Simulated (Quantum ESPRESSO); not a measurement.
# Ta(100), 5 layers: test of the smearing, part 2 of 3

Aim: how far one choice must go before the vacuum level and the energy of Ta(100), 5 layers stand still, and what it costs.

Quantum ESPRESSO 7.5; plane-wave DFT, PBE, SG15 norm-conserving pseudopotentials.

So far. Step 2 (Ground state: mv smearing, 0.01 Ry): Inside the slab this potential holds the local part of the pseudopotentials, which can be repulsive at the nuclei; only its value in the vacuum has a meaning of its own. Step 3 (Ground state: mv smearing, 0.02 Ry): Counted from each run's own zero (the Fermi level), the vacuum level differs from the first run's by -31 meV.

### Step 4. Self-consistent run: mv smearing, 0.04 Ry

Input file c2.in:

```
&control
  prefix = 'c2'
  outdir = './out'
  pseudo_dir = './pseudo'
  calculation = 'scf'
  tprnfor = .true.
/
&system
  ibrav = 0
  nat = 5
  ntyp = 1
  ecutwfc = 60
  ecutrho = 240
  occupations = 'smearing'
  smearing = 'mv'
  degauss = 0.04
  assume_isolated = 'esm'
  esm_bc = 'bc1'
/
&electrons
  conv_thr = 1e-07
  mixing_beta = 0.4
  electron_maxstep = 120
  mixing_mode = 'local-TF'
/
ATOMIC_SPECIES
  Ta  180.9479  Ta_ONCV_PBE-1.2.upf
CELL_PARAMETERS angstrom
  3.31000000000000 0.00000000000000 0.00000000000000
  0.00000000000000 3.31000000000000 0.00000000000000
  0.00000000000000 0.00000000000000 22.62000000000000
ATOMIC_POSITIONS crystal
  Ta  0.000000000000 0.000000000000 -0.146330680813
  Ta  0.500000000000 0.500000000000 -0.073165340407
  Ta  0.000000000000 0.000000000000 0.000000000000
  Ta  0.500000000000 0.500000000000 0.073165340407
  Ta  0.000000000000 0.000000000000 0.146330680813
K_POINTS automatic
  12 12 1 0 0 0
```

Started as:

```
OMP_NUM_THREADS=1 mpirun -n 4 pw.x -nk 4 -in c2.in > c2.out
```

The log of the run:

```text
[banner, memory and clock lines left out]
Program PWSCF v.7.5 starts
[...]
Message from routine setup:
[...]
number of electrons       =       135.00
     number of Kohn-Sham states=           82
     kinetic-energy cutoff     =      60.0000  Ry
     charge density cutoff     =     240.0000  Ry
[...]
number of k points=    28  Marzari-Vanderbilt smearing, width (Ry)=  0.0400
[...]
Dense  grid:   105127 G-vectors     FFT dimensions: (  32,  32, 216)
[...]
negative rho (up, down):  5.665E-04 0.000E+00
     Starting wfcs are random
[...]
negative rho (up, down):  8.880E-07 0.000E+00
[...]
estimated scf accuracy    <       2.94499013 Ry
[...]
negative rho (up, down):  2.839E-05 0.000E+00
[...]
estimated scf accuracy    <       1.43325940 Ry
[...]
negative rho (up, down):  3.410E-08 0.000E+00
[...]
estimated scf accuracy    <       0.72684192 Ry
[...]
estimated scf accuracy    <       0.04539248 Ry
[...]
estimated scf accuracy    <       0.08594622 Ry
[...]
estimated scf accuracy    <       0.12007655 Ry
[...]
estimated scf accuracy    <       0.07355843 Ry
[...]
estimated scf accuracy    <       0.06983878 Ry
[...]
estimated scf accuracy    <       0.03181036 Ry
[...]
negative rho (up, down):  1.015E-03 0.000E+00
[...]
estimated scf accuracy    <       0.00107075 Ry
[...]
negative rho (up, down):  4.904E-04 0.000E+00
[...]
estimated scf accuracy    <       0.00051572 Ry
[...]
negative rho (up, down):  6.973E-05 0.000E+00
[...]
estimated scf accuracy    <       0.00016695 Ry
[...]
negative rho (up, down):  3.045E-05 0.000E+00
[...]
estimated scf accuracy    <       0.00059503 Ry
[...]
negative rho (up, down):  8.674E-07 0.000E+00
[...]
estimated scf accuracy    <       0.00000708 Ry
[...]
estimated scf accuracy    <       0.00000612 Ry
[...]
estimated scf accuracy    <       0.00000260 Ry
[...]
negative rho (up, down):  5.020E-08 0.000E+00
[...]
estimated scf accuracy    <       0.00000116 Ry
[...]
the Fermi energy is    -3.9136 ev
!    total energy              =   -2483.03511072 Ry
     estimated scf accuracy    <       0.00000005 Ry
     smearing contrib. (-TS)   =       0.00688810 Ry
     internal energy E=F+TS    =   -2483.04199883 Ry
[...]
one-electron contribution =   29527.68939768 Ry
     hartree contribution      =  -14765.65809231 Ry
     xc contribution           =    -202.44008746 Ry
     ewald contribution        =  -17042.63321674 Ry
     convergence has been achieved in  18 iterations
[...]
Total force =     0.101010     Total SCF correction =     0.001448
[...]
```

Wall time 8.1 min (4 MPI ranks of Arm Neoverse V2, shared host); peak memory 1.3 GiB.

Read from the output:

```
free energy                                                    : -33783.4137 eV
Fermi energy                                                   : -3.914 eV
vacuum line at the lower end of the cell, over the Fermi level : 3.914 eV
vacuum line at the upper end of the cell, over the Fermi level : 3.914 eV
```

The program's own clock; routines nest. Time by routine:

```csv
routine,wall time (s),calls
PWSCF,484.2,1
electrons,478.8,1
c_bands,456.1,18
cegterg,418.3,145
h_psi,232.8,1711
vloc_psi,149.7,1711
fftw,145.2,126824
calbec,41.88,1739
add_vuspsi,40.69,1711
h_psi:calbec,40.37,1711
sum_band,14.68,18
cdiaghg,11.56,1690
mix_rho,6.75,18
init_run,3.57,1
```

Counted from each run's own zero (the Fermi level), the vacuum level differs from the first run's by -77 meV.

### Step 5. Self-consistent run: mp smearing, 0.02 Ry

c3.in, as its differences from the input of step 4:

```diff
@@ -1,3 +1,3 @@
 &control
-  prefix = 'c2'
+  prefix = 'c3'
   outdir = './out'
@@ -14,4 +14,4 @@
   occupations = 'smearing'
-  smearing = 'mv'
-  degauss = 0.04
+  smearing = 'mp'
+  degauss = 0.02
   assume_isolated = 'esm'
```

Started as:

```
OMP_NUM_THREADS=1 mpirun -n 4 pw.x -nk 4 -in c3.in > c3.out
```

The log of the run:

```text
[banner, memory and clock lines left out]
Program PWSCF v.7.5 starts
[...]
Message from routine setup:
[...]
number of electrons       =       135.00
     number of Kohn-Sham states=           82
     kinetic-energy cutoff     =      60.0000  Ry
     charge density cutoff     =     240.0000  Ry
[...]
number of k points=    28  Methfessel-Paxton smearing, width (Ry)=  0.0200
[...]
Dense  grid:   105127 G-vectors     FFT dimensions: (  32,  32, 216)
[...]
negative rho (up, down):  5.665E-04 0.000E+00
     Starting wfcs are random
[...]
negative rho (up, down):  7.954E-07 0.000E+00
[...]
estimated scf accuracy    <       2.95191261 Ry
[...]
negative rho (up, down):  2.807E-05 0.000E+00
[...]
estimated scf accuracy    <       1.44640902 Ry
[...]
negative rho (up, down):  4.667E-08 0.000E+00
[...]
estimated scf accuracy    <       0.69497405 Ry
[...]
estimated scf accuracy    <       0.03978163 Ry
[...]
estimated scf accuracy    <       0.07151506 Ry
[...]
estimated scf accuracy    <       0.13839934 Ry
[...]
estimated scf accuracy    <       0.06280041 Ry
[...]
estimated scf accuracy    <       0.07305828 Ry
[...]
estimated scf accuracy    <       0.04947792 Ry
[...]
negative rho (up, down):  3.966E-04 0.000E+00
[...]
estimated scf accuracy    <       0.00727663 Ry
[...]
negative rho (up, down):  6.143E-06 0.000E+00
[...]
estimated scf accuracy    <       0.00306229 Ry
[...]
negative rho (up, down):  1.682E-04 0.000E+00
[...]
estimated scf accuracy    <       0.00028951 Ry
[...]
negative rho (up, down):  1.684E-06 0.000E+00
[...]
estimated scf accuracy    <       0.00013447 Ry
[...]
negative rho (up, down):  2.921E-05 0.000E+00
[...]
estimated scf accuracy    <       0.00002987 Ry
[...]
estimated scf accuracy    <       0.00000563 Ry
[...]
estimated scf accuracy    <       0.00000050 Ry
[...]
negative rho (up, down):  3.088E-08 0.000E+00
[...]
estimated scf accuracy    <       0.00000061 Ry
[...]
the Fermi energy is    -3.9657 ev
!    total energy              =   -2483.03674926 Ry
     estimated scf accuracy    <       0.00000006 Ry
     smearing contrib. (-TS)   =       0.00207170 Ry
     internal energy E=F+TS    =   -2483.03882096 Ry
[...]
one-electron contribution =   29528.70375490 Ry
     hartree contribution      =  -14766.67428267 Ry
     xc contribution           =    -202.43507645 Ry
     ewald contribution        =  -17042.63321674 Ry
     convergence has been achieved in  18 iterations
[...]
Total force =     0.107110     Total SCF correction =     0.002600
[...]
```

The job ended after 7.8 min (4 MPI ranks; peak memory 1.3 GiB; 31 min of CPU time).

Numbers from this step:

```
free energy                                                    : -33783.4360 eV
Fermi energy                                                   : -3.966 eV
vacuum line at the lower end of the cell, over the Fermi level : 3.966 eV
vacuum line at the upper end of the cell, over the Fermi level : 3.966 eV
```

The program's own clock; routines nest. Time by routine:

```csv
routine,wall time (s),calls
PWSCF,468.7,1
electrons,463.3,1
c_bands,440.3,18
cegterg,403.2,146
h_psi,224.1,1618
vloc_psi,143.2,1618
fftw,139.4,123596
calbec,40.86,1646
add_vuspsi,39.65,1618
h_psi:calbec,39.33,1618
sum_band,14.94,18
cdiaghg,11.08,1597
mix_rho,6.78,18
init_run,3.53,1
```

Counted from each run's own zero (the Fermi level), the vacuum level differs from the first run's by -25 meV.

### Step 6. Self-consistent run: gaussian smearing, 0.01 Ry

c4.in, as its differences from the input of step 5:

```diff
@@ -1,3 +1,3 @@
 &control
-  prefix = 'c3'
+  prefix = 'c4'
   outdir = './out'
@@ -14,4 +14,4 @@
   occupations = 'smearing'
-  smearing = 'mp'
-  degauss = 0.02
+  smearing = 'gaussian'
+  degauss = 0.01
   assume_isolated = 'esm'
```

Started as:

```
OMP_NUM_THREADS=1 mpirun -n 4 pw.x -nk 4 -in c4.in > c4.out
```

The log of the run:

```text
[banner, memory and clock lines left out]
Program PWSCF v.7.5 starts
[...]
Message from routine setup:
[...]
number of electrons       =       135.00
     number of Kohn-Sham states=           82
     kinetic-energy cutoff     =      60.0000  Ry
     charge density cutoff     =     240.0000  Ry
[...]
number of k points=    28  Gaussian smearing, width (Ry)=  0.0100
[...]
Dense  grid:   105127 G-vectors     FFT dimensions: (  32,  32, 216)
[...]
negative rho (up, down):  5.665E-04 0.000E+00
     Starting wfcs are random
[...]
negative rho (up, down):  8.220E-07 0.000E+00
[...]
estimated scf accuracy    <       2.94688419 Ry
[...]
negative rho (up, down):  2.769E-05 0.000E+00
[...]
estimated scf accuracy    <       1.43916441 Ry
[...]
estimated scf accuracy    <       0.66217418 Ry
[...]
estimated scf accuracy    <       0.03972874 Ry
[...]
estimated scf accuracy    <       0.07405054 Ry
[...]
estimated scf accuracy    <       0.12746172 Ry
[...]
estimated scf accuracy    <       0.05981425 Ry
[...]
estimated scf accuracy    <       0.06965384 Ry
[...]
estimated scf accuracy    <       0.04471224 Ry
[...]
negative rho (up, down):  5.423E-04 0.000E+00
[...]
estimated scf accuracy    <       0.00420708 Ry
[...]
negative rho (up, down):  2.601E-06 0.000E+00
[...]
estimated scf accuracy    <       0.00421764 Ry
[...]
negative rho (up, down):  3.333E-04 0.000E+00
[...]
estimated scf accuracy    <       0.00046855 Ry
[...]
negative rho (up, down):  6.045E-05 0.000E+00
[...]
estimated scf accuracy    <       0.00021740 Ry
[...]
negative rho (up, down):  6.941E-07 0.000E+00
[...]
estimated scf accuracy    <       0.00004453 Ry
[...]
estimated scf accuracy    <       0.00001881 Ry
[...]
estimated scf accuracy    <       0.00000213 Ry
[...]
negative rho (up, down):  9.409E-08 0.000E+00
[...]
estimated scf accuracy    <       0.00000081 Ry
[...]
estimated scf accuracy    <       0.00000028 Ry
[...]
estimated scf accuracy    <       0.00000011 Ry
[...]
the Fermi energy is    -3.9733 ev
!    total energy              =   -2483.03914937 Ry
     estimated scf accuracy    <       0.00000008 Ry
     smearing contrib. (-TS)   =      -0.00294231 Ry
     internal energy E=F+TS    =   -2483.03620706 Ry
[...]
one-electron contribution =   29528.65850311 Ry
     hartree contribution      =  -14766.62692563 Ry
     xc contribution           =    -202.43456780 Ry
     ewald contribution        =  -17042.63321674 Ry
     convergence has been achieved in  20 iterations
[...]
Total force =     0.105474     Total SCF correction =     0.002309
[...]
```

Wall time 8.3 min (4 MPI ranks); peak memory 1.3 GiB; 33 min of CPU time.

Read from the output:

```
free energy                                                    : -33783.4687 eV
energy at zero smearing                                        : -33783.4487 eV
Fermi energy                                                   : -3.973 eV
vacuum line at the lower end of the cell, over the Fermi level : 3.973 eV
vacuum line at the upper end of the cell, over the Fermi level : 3.973 eV
```

The program's own clock; routines nest. Time by routine:

```csv
routine,wall time (s),calls
PWSCF,498.8,1
electrons,493.4,1
c_bands,467.6,20
cegterg,428.2,162
h_psi,238.7,1816
vloc_psi,152.3,1816
fftw,148.2,130988
calbec,43.42,1844
add_vuspsi,42.29,1816
h_psi:calbec,41.9,1816
sum_band,16.64,20
cdiaghg,12.13,1795
mix_rho,7.74,20
ffts,3.96,1849
```

Counted from each run's own zero (the Fermi level), the vacuum level differs from the first run's by -17 meV.

### Step 7. SCF with pw.x: gaussian smearing, 0.03 Ry

c5.in, as its differences from the input of step 6:

```diff
@@ -1,3 +1,3 @@
 &control
-  prefix = 'c4'
+  prefix = 'c5'
   outdir = './out'
@@ -15,3 +15,3 @@
   smearing = 'gaussian'
-  degauss = 0.01
+  degauss = 0.03
   assume_isolated = 'esm'
```

Started as:

```
OMP_NUM_THREADS=1 mpirun -n 4 pw.x -nk 4 -in c5.in > c5.out
```

The log of the run:

```text
[banner, memory and clock lines left out]
Program PWSCF v.7.5 starts
[...]
Message from routine setup:
[...]
number of electrons       =       135.00
     number of Kohn-Sham states=           82
     kinetic-energy cutoff     =      60.0000  Ry
     charge density cutoff     =     240.0000  Ry
[...]
number of k points=    28  Gaussian smearing, width (Ry)=  0.0300
[...]
Dense  grid:   105127 G-vectors     FFT dimensions: (  32,  32, 216)
[...]
negative rho (up, down):  5.665E-04 0.000E+00
     Starting wfcs are random
[...]
negative rho (up, down):  1.151E-06 0.000E+00
[...]
estimated scf accuracy    <       2.88666034 Ry
[...]
negative rho (up, down):  3.133E-05 0.000E+00
[...]
estimated scf accuracy    <       1.39382657 Ry
[...]
negative rho (up, down):  4.252E-07 0.000E+00
[...]
estimated scf accuracy    <       0.63544691 Ry
[...]
estimated scf accuracy    <       0.04758230 Ry
[...]
estimated scf accuracy    <       0.12332571 Ry
[...]
estimated scf accuracy    <       0.07400376 Ry
[...]
estimated scf accuracy    <       0.05737680 Ry
[...]
estimated scf accuracy    <       0.04620453 Ry
[...]
estimated scf accuracy    <       0.04182726 Ry
[...]
estimated scf accuracy    <       0.03184830 Ry
[...]
estimated scf accuracy    <       0.00036032 Ry
[...]
estimated scf accuracy    <       0.00061603 Ry
[...]
negative rho (up, down):  1.554E-04 0.000E+00
[...]
estimated scf accuracy    <       0.00016629 Ry
[...]
estimated scf accuracy    <       0.00006971 Ry
[...]
negative rho (up, down):  1.499E-06 0.000E+00
[...]
estimated scf accuracy    <       0.00002708 Ry
[...]
estimated scf accuracy    <       0.00000605 Ry
[...]
estimated scf accuracy    <       0.00000512 Ry
[...]
estimated scf accuracy    <       0.00000254 Ry
[...]
estimated scf accuracy    <       0.00000031 Ry
[...]
estimated scf accuracy    <       0.00000015 Ry
[...]
the Fermi energy is    -3.9384 ev
!    total energy              =   -2483.05419200 Ry
     estimated scf accuracy    <          5.8E-09 Ry
     smearing contrib. (-TS)   =      -0.03650366 Ry
     internal energy E=F+TS    =   -2483.01768835 Ry
[...]
one-electron contribution =   29528.15516136 Ry
     hartree contribution      =  -14766.09187271 Ry
     xc contribution           =    -202.44776025 Ry
     ewald contribution        =  -17042.63321674 Ry
     convergence has been achieved in  21 iterations
[...]
Total force =     0.097555     Total SCF correction =     0.000168
[...]
```

It took 8.5 min on 4 MPI ranks; peak memory 1.3 GiB; 34 min of CPU time.

This step gave:

```
free energy                                                    : -33783.6733 eV
energy at zero smearing                                        : -33783.4250 eV
Fermi energy                                                   : -3.938 eV
vacuum line at the lower end of the cell, over the Fermi level : 3.938 eV
vacuum line at the upper end of the cell, over the Fermi level : 3.938 eV
```

The program's own clock; routines nest. Time by routine:

| routine | wall time (s) | calls |
| --- | --- | --- |
| PWSCF | 512 | 1 |
| electrons | 506.6 | 1 |
| c_bands | 480 | 21 |
| cegterg | 441.8 | 168 |
| h_psi | 245.2 | 1876 |
| vloc_psi | 155.7 | 1876 |
| fftw | 152.7 | 137282 |
| calbec | 44.98 | 1904 |
| add_vuspsi | 43.86 | 1876 |
| h_psi:calbec | 43.46 | 1876 |
| sum_band | 17.12 | 21 |
| cdiaghg | 12.65 | 1855 |
| mix_rho | 8.06 | 21 |
| ffts | 4.17 | 1965 |

Counted from each run's own zero (the Fermi level), the vacuum level differs from the first run's by -52 meV.

### Step 8. Ground state: fd smearing, 0.002 Ry

c6.in, as its differences from the input of step 7:

```diff
@@ -1,3 +1,3 @@
 &control
-  prefix = 'c5'
+  prefix = 'c6'
   outdir = './out'
@@ -14,4 +14,4 @@
   occupations = 'smearing'
-  smearing = 'gaussian'
-  degauss = 0.03
+  smearing = 'fd'
+  degauss = 0.002
   assume_isolated = 'esm'
```

Started as:

```
OMP_NUM_THREADS=1 mpirun -n 4 pw.x -nk 4 -in c6.in > c6.out
```

The log of the run:

```text
[banner, memory and clock lines left out]
Program PWSCF v.7.5 starts
[...]
Message from routine setup:
[...]
number of electrons       =       135.00
     number of Kohn-Sham states=           82
     kinetic-energy cutoff     =      60.0000  Ry
     charge density cutoff     =     240.0000  Ry
[...]
number of k points=    28  Fermi-Dirac smearing, width (Ry)=  0.0020
[...]
Dense  grid:   105127 G-vectors     FFT dimensions: (  32,  32, 216)
[...]
negative rho (up, down):  5.665E-04 0.000E+00
     Starting wfcs are random
[...]
negative rho (up, down):  7.776E-07 0.000E+00
[...]
estimated scf accuracy    <       2.95284857 Ry
[...]
negative rho (up, down):  2.912E-05 0.000E+00
[...]
estimated scf accuracy    <       1.44702857 Ry
[...]
negative rho (up, down):  1.765E-07 0.000E+00
[...]
estimated scf accuracy    <       0.64991769 Ry
[...]
estimated scf accuracy    <       0.03933631 Ry
[...]
estimated scf accuracy    <       0.07357552 Ry
[...]
estimated scf accuracy    <       0.12609177 Ry
[...]
estimated scf accuracy    <       0.05491966 Ry
[...]
estimated scf accuracy    <       0.06410644 Ry
[...]
estimated scf accuracy    <       0.03912402 Ry
[...]
negative rho (up, down):  1.157E-05 0.000E+00
[...]
estimated scf accuracy    <       0.00197699 Ry
[...]
negative rho (up, down):  7.442E-06 0.000E+00
[...]
estimated scf accuracy    <       0.00418633 Ry
[...]
negative rho (up, down):  8.781E-05 0.000E+00
[...]
estimated scf accuracy    <       0.00027326 Ry
[...]
negative rho (up, down):  3.169E-05 0.000E+00
[...]
estimated scf accuracy    <       0.00002093 Ry
[...]
negative rho (up, down):  1.748E-06 0.000E+00
[...]
estimated scf accuracy    <       0.00001227 Ry
[...]
negative rho (up, down):  1.215E-07 0.000E+00
[...]
estimated scf accuracy    <       0.00000807 Ry
[...]
estimated scf accuracy    <       0.00000040 Ry
[...]
negative rho (up, down):  1.538E-08 0.000E+00
[...]
estimated scf accuracy    <       0.00000028 Ry
[...]
negative rho (up, down):  1.157E-07 0.000E+00
[...]
estimated scf accuracy    <       0.00000036 Ry
[...]
negative rho (up, down):  1.514E-07 0.000E+00
[...]
estimated scf accuracy    <       0.00000016 Ry
[...]
the Fermi energy is    -3.9967 ev
!    total energy              =   -2483.03810836 Ry
     estimated scf accuracy    <       0.00000009 Ry
     smearing contrib. (-TS)   =      -0.00079590 Ry
     internal energy E=F+TS    =   -2483.03731246 Ry
[...]
one-electron contribution =   29528.69832778 Ry
     hartree contribution      =  -14766.66876390 Ry
     xc contribution           =    -202.43365959 Ry
     ewald contribution        =  -17042.63321674 Ry
     convergence has been achieved in  20 iterations
[...]
Total force =     0.105468     Total SCF correction =     0.004641
[...]
```

Elapsed: 8.5 min, on 4 MPI ranks; peak memory 1.3 GiB; 34 min of CPU time.

Numbers from this step:

* free energy: -33783.4545 eV
* energy at zero smearing: -33783.4491 eV
* Fermi energy: -3.997 eV
* vacuum line at the lower end of the cell, over the Fermi level: 3.997 eV
* vacuum line at the upper end of the cell, over the Fermi level: 3.997 eV

The program's own clock; routines nest. Time by routine:

```csv
routine,wall time (s),calls
PWSCF,510,1
electrons,504.5,1
c_bands,478.7,20
cegterg,431.3,161
h_psi,240.1,1814
vloc_psi,153.3,1814
fftw,149.6,132946
calbec,43.63,1842
add_vuspsi,42.49,1814
h_psi:calbec,42.11,1814
sum_band,16.51,20
cdiaghg,12.08,1793
mix_rho,7.92,20
ffts,4.09,1893
```

Counted from each run's own zero (the Fermi level), the vacuum level differs from the first run's by +6 meV.

(Continued in part 3 of 3.)

[Logs are printed without paths, hosts, clocks, repeated set-up lines and the standing remarks that a program may print on its own settings, such as how far it seeks lower states.]

[Hosts, paths, dates, database ids (printed as entryN), source tags and the programs' standing remarks are cut or masked in the printed files.]

[Maps of the electrostatic potential energy from the unnamed code leave out the sawtooth potential of an applied field or a dipole correction, so their vacuum need not be flat; planar profiles and work functions include it.]
